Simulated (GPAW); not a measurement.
# Work function of OH/Ir(110) at several levels, part 2 of 2

Wanted: work functions and dipole of OH/Ir(110), with the cost of each level.

GPAW 26.7.0; GPAW, PAW setups; slab in vacuum, relaxation (the session's first sound run).

So far, upper work function (eV): step 2 (relaxing the atoms, PBE, GPAW) 2.94; step 5 (self-consistent run: xc = "LDA") 3.15; step 6 (self-consistent run: xc = "vdW-DF2", GPAW, PAW setups, GPAW) 3.51; step 7 (self-consistent run: xc = "revPBE") 2.84; step 8 (self-consistent run: xc = "RPBE") 2.86.

### Step 9. Real-space grid: mode = "fd"

A real-space grid is a second complete basis, so it checks the plane-wave result.

File run.py:

```python
import json
import numpy as np
from ase import Atoms
from gpaw import GPAW

slab = Atoms(
    ['Ir', 'Ir', 'Ir', 'Ir', 'Ir', 'O', 'H'],
    positions=[
        [0.00000, 0.00000, 9.00000],
        [1.92000, 1.35765, 10.35765],
        [0.00000, 0.00000, 11.71529],
        [1.92000, 1.35765, 13.10835],
        [-0.00000, -0.00000, 14.41987],
        [1.92000, 0.00000, 15.66071],
        [1.92000, -0.00000, 16.63834]],
    cell=[[3.84, 0.0, 0.0], [0.0, 2.71529, 0.0], [0.0, 0.0, 25.18421]],
    pbc=[True, True, False])

slab.calc = GPAW(mode='fd', h=0.18, xc='PBE', kpts={'size': (8, 12, 1), 'gamma': True},
                 occupations={'name': 'fermi-dirac', 'width': 0.1}, nbands='160%',
                 convergence={'density': 1e-05}, maxiter=200,
                 poissonsolver={'dipolelayer': 'xy'},
                 symmetry={'tolerance': 1e-3}, txt='slab.txt')
result = {}
energy = slab.get_potential_energy()
fermi = slab.calc.get_fermi_level()
v = slab.calc.get_electrostatic_potential().mean((0, 1)) - fermi
n = slab.calc.get_pseudo_density().mean((0, 1))
L = slab.cell[2, 2]
z = np.arange(len(v)) * L / len(v)
low, high = slab.positions[:, 2].min(), slab.positions[:, 2].max()
below, above = np.interp([low - 6.8, high + 6.8], z, v)
slopes = [np.interp(x, z, np.gradient(v, z)) for x in (low - 6.8, high + 6.8)]
eps = np.array([[slab.calc.get_eigenvalues(k, s) for k in range(len(slab.calc.get_ibz_k_points()))]
                for s in range(slab.calc.get_number_of_spins())]) - fermi
top, bottom = eps[eps < 0].max(), eps[eps > 0].min()
dipole = slab.get_dipole_moment()[2]
print(f'energy {energy:.4f} eV, Fermi level {fermi:.4f} eV, dipole {dipole:.5f} e A')
print(f'potential 6.8 A off the faces, from the Fermi level: lower {below:.4f} eV, upper {above:.4f} eV')
print(f'slope of the potential there: lower {slopes[0]:.5f}, upper {slopes[1]:.5f} eV/A')
print(f'nearest levels on the mesh: {top:.4f} and {bottom:.4f} eV')
print('magnetic moment', round(slab.get_magnetic_moment(), 3))
result.update(energy=energy, fermi=fermi, dipole=dipole, below=below, above=above, slopes=slopes, edges=[top, bottom],
              z=z.tolist(), v=v.tolist(), n=n.tolist(), positions=slab.positions.tolist(),
              forces=slab.get_forces(apply_constraint=False).tolist(), moments=slab.get_magnetic_moments().tolist())
json.dump(result, open('result.json', 'w'))
```

On the command line:

```bash
$ OMP_NUM_THREADS=1 OPENBLAS_NUM_THREADS=1 python run.py
```

The log of the run:

```text
energy -53.6539 eV, Fermi level -3.9437 eV, dipole 0.11688 e A
potential 6.8 A off the faces, from the Fermi level: lower 4.9580 eV, upper 2.9295 eV
slope of the potential there: lower -0.00000, upper -0.00000 eV/A
nearest levels on the mesh: -0.0007 and 0.0144 eV
magnetic moment 0.0
```

The job ended after 30 min (1 thread of Arm Neoverse V2, shared host; peak memory 2.3 GiB).

Numbers from this step:

- dipole along the normal: 0.1169 e·Å
- levels nearest the Fermi level on the mesh: -6.52e-4, 0.01442 eV from the Fermi level
- upper work function: 2.930 eV
- lower work function: 4.958 eV

The electrostatic potential energy of an electron (without an applied field's), less the Fermi level, planar mean oscillates, so the rows of the table below give means over windows of 1.44 Å about each position, cut where the curve ends. Its maxima inside the range that stand out by 2 % of the span (Å: eV): 0.4: 4.96, 9.6: -10.3, 11.1: -10.9, 12.4: -10.1, 13.8: -11.5, 15.3: -3.19, 16.3: 2.19. Its minima: 9.0: -17.6, 10.3: -19.0, 11.7: -18.9, 13.1: -19.1, 14.4: -18.3, 15.7: -6.07, 16.6: 1.27.

Electrostatic potential energy of an electron (without an applied field's), less the Fermi level, planar mean against z; means over each step:

| z (Å) | electrostatic potential energy of an electron (without an applied field's), less the Fermi level, planar mean (eV) |
| --- | --- |
| 0.72 | 4.93 |
| 2.16 | 4.96 |
| 3.60 | 4.96 |
| 5.04 | 4.96 |
| 6.48 | 4.86 |
| 7.92 | 0.410 |
| 9.36 | -13.8 |
| 10.80 | -14.9 |
| 12.24 | -14.5 |
| 13.68 | -15.4 |
| 15.12 | -8.20 |
| 16.56 | 1.39 |
| 18.00 | 2.85 |
| 19.44 | 2.93 |
| 20.88 | 2.93 |
| 22.32 | 2.93 |
| 23.76 | 2.93 |

The upper face's work function is 2.930 eV, against 2.938 eV in the first plane-wave PBE run at this geometry.

### Step 10. Atomic orbitals: mode = "lcao"

Atom-centred orbitals end a few angstrom from the surface, which tests how much the density's tail matters.

run.py, as its differences from that of step 9:

```diff
@@ -18,4 +18,4 @@
 
-slab.calc = GPAW(mode='fd', h=0.18, xc='PBE', kpts={'size': (8, 12, 1), 'gamma': True},
-                 occupations={'name': 'fermi-dirac', 'width': 0.1}, nbands='160%',
+slab.calc = GPAW(mode='lcao', basis='dzp', h=0.18, xc='PBE', kpts={'size': (8, 12, 1), 'gamma': True},
+                 occupations={'name': 'fermi-dirac', 'width': 0.1}, nbands='120%',
                  convergence={'density': 1e-05}, maxiter=200,
```

The log of the run:

```text
energy -51.0415 eV, Fermi level -3.9732 eV, dipole 0.11686 e A
potential 6.8 A off the faces, from the Fermi level: lower 4.9873 eV, upper 2.9591 eV
slope of the potential there: lower -0.00000, upper -0.00000 eV/A
nearest levels on the mesh: -0.0039 and 0.0070 eV
magnetic moment 0.0
```

It took 21 min on 1 thread; peak memory 0.5 GiB.

This step gave:

| Quantity | Value |
| --- | --- |
| levels nearest the Fermi level on the mesh | -0.003876, 0.007016 eV from the Fermi level |
| upper work function | 2.959 eV |
| lower work function | 4.987 eV |

The electrostatic potential energy of an electron (without an applied field's), less the Fermi level, planar mean oscillates, so the rows of the table below give means over windows of 1.44 Å about each position, cut where the curve ends. Its maxima inside the range that stand out by 2 % of the span (Å: eV): 3.4: 4.99, 9.6: -10.4, 11.1: -10.9, 12.4: -10.1, 13.8: -11.6, 15.3: -3.12, 16.3: 2.25. Its minima: 9.0: -17.6, 10.3: -19.1, 11.7: -18.9, 13.1: -19.2, 14.4: -18.3, 15.7: -6.00, 16.6: 1.31.

The electrostatic potential energy of an electron (without an applied field's), less the Fermi level, planar mean by z; means over each step:

z (Å), electrostatic potential energy of an electron (without an applied field's), less the Fermi level, planar mean (eV) and a bar from the least value:
```
     0.72        5.0 ##############################
     2.16        5.0 ##############################
     3.60        5.0 ##############################
     5.04        5.0 ##############################
     6.48        4.9 ##############################
     7.92        0.5 #######################
     9.36      -13.8 ###
    10.80      -15.0 #
    12.24      -14.6 #
    13.68      -15.5 
    15.12       -8.2 ###########
    16.56        1.4 #########################
    18.00        2.9 ###########################
    19.44        3.0 ###########################
    20.88        3.0 ###########################
    22.32        3.0 ###########################
    23.76        3.0 ###########################
```

The upper face's work function is 2.959 eV, against 2.938 eV in the first plane-wave PBE run at this geometry.

### Step 11. All levels side by side

Times are for 1 thread of Arm Neoverse V2, shared host. Results by setting:

| no. | run | upper work function (eV) | lower work function (eV) | time | memory (GiB) |
| --- | --- | --- | --- | --- | --- |
| 1 | pw | 2.938 | 4.961 | 6.9 min | 0.52 |
| 2 | optPBE vdW | 3.247 | 5.158 | 7 min | 0.72 |
| 3 | LDA | 3.148 | 5.318 | 7 min | 0.52 |
| 4 | vdW DF2 | 3.512 | 5.323 | 8.2 min | 0.72 |
| 5 | revPBE | 2.836 | 4.825 | 6.7 min | 0.52 |
| 6 | RPBE | 2.859 | 4.807 | 6.9 min | 0.52 |
| 7 | fd | 2.930 | 4.958 | 30 min | 2.3 |
| 8 | lcao | 2.959 | 4.987 | 21 min | 0.5 |

### Step 12. Side by side

Results and costs are gathered.

This step: comparison of work functions, dipole and cost (GPAW 26.7.0).

Ladder, by row:

| step | code | work function, upper (eV) | work function, lower (eV) | dipole (e Å) | wall time (s) | peak memory (GiB) | threads |
| --- | --- | --- | --- | --- | --- | --- | --- |
| pw | GPAW | 2.938 | 4.961 | 0.1161 | 415.9 | 0.52 | 1 |
| optPBE-vdW | GPAW | 3.247 | 5.158 | 0.1096 | 421.5 | 0.72 | 1 |
| LDA | GPAW | 3.148 | 5.318 | 0.1246 | 419.7 | 0.52 | 1 |
| vdW-DF2 | GPAW | 3.512 | 5.323 | 0.1039 | 491.9 | 0.72 | 1 |
| revPBE | GPAW | 2.836 | 4.825 | 0.1141 | 404.6 | 0.52 | 1 |
| RPBE | GPAW | 2.859 | 4.807 | 0.1118 | 414.1 | 0.52 | 1 |
| fd | GPAW | 2.929 | 4.958 | 0.1169 | 1780 | 2.28 | 1 |
| lcao | GPAW | 2.959 | 4.987 | 0.1169 | 1276 | 0.5 | 1 |

### Step 13. A changed run

One more run, with changed settings.

This step: GPAW, PAW setups; slab in vacuum (GPAW 26.7.0).

run.py, as its differences from that of step 10:

```diff
@@ -3,3 +3,3 @@
 from ase import Atoms
-from gpaw import GPAW
+from gpaw import GPAW, PW
 
@@ -18,5 +18,5 @@
 
-slab.calc = GPAW(mode='lcao', basis='dzp', h=0.18, xc='PBE', kpts={'size': (8, 12, 1), 'gamma': True},
-                 occupations={'name': 'fermi-dirac', 'width': 0.1}, nbands='120%',
-                 convergence={'density': 1e-05}, maxiter=200,
+slab.calc = GPAW(mode=PW(500), xc='PBE', kpts={'size': (8, 12, 1), 'gamma': True},
+                 occupations={'name': 'fermi-dirac', 'width': 0.1}, nbands='80%',
+                 convergence={'density': 1e-05}, maxiter=75,
                  poissonsolver={'dipolelayer': 'xy'},
```

The log of the run:

```text
ValueError: Too few bands!  Electrons: 82.0, bands: 80%
```

Wall time 0.74 s (1 thread); peak memory 0.1 GiB.

The program refused the input before any cycle.

The program's message: “ValueError: Too few bands! Electrons: 82.0, bands: 80%”

The change that led to it: nbands = "80 % of the filled bands".

### Step 14. Results

| Property | Result |
| --- | --- |
| work function, upper and lower face | 2.938 and 4.961 eV |
| dipole along the normal | 0.116 e Å |

In words: With plane waves and PBE the work function is 2.94 eV on the upper face and 4.96 eV on the lower. The two faces differ by 2.0 eV, the step that the slab's dipole makes (e p/(ε0 A) gives 2.0 eV), so the dipole layer is needed. Over the sound runs of the table the upper face's work function spans 2.836 (revPBE) to 3.512 eV (vdW-DF2). The cell of 10.4 Å² holds one OH, started on one chosen site; other sites and coverages weren't tried. The in-plane lattice was kept as typed, which isn't the functional's own and leaves some strain; spin-orbit coupling and temperature are left out.

[Logs are printed without paths, hosts, clocks, repeated set-up lines and the standing remarks that a program may print on its own settings, such as how far it seeks lower states.]

[Hosts, paths, dates, database ids (printed as entryN), source tags and the programs' standing remarks are cut or masked in the printed files.]
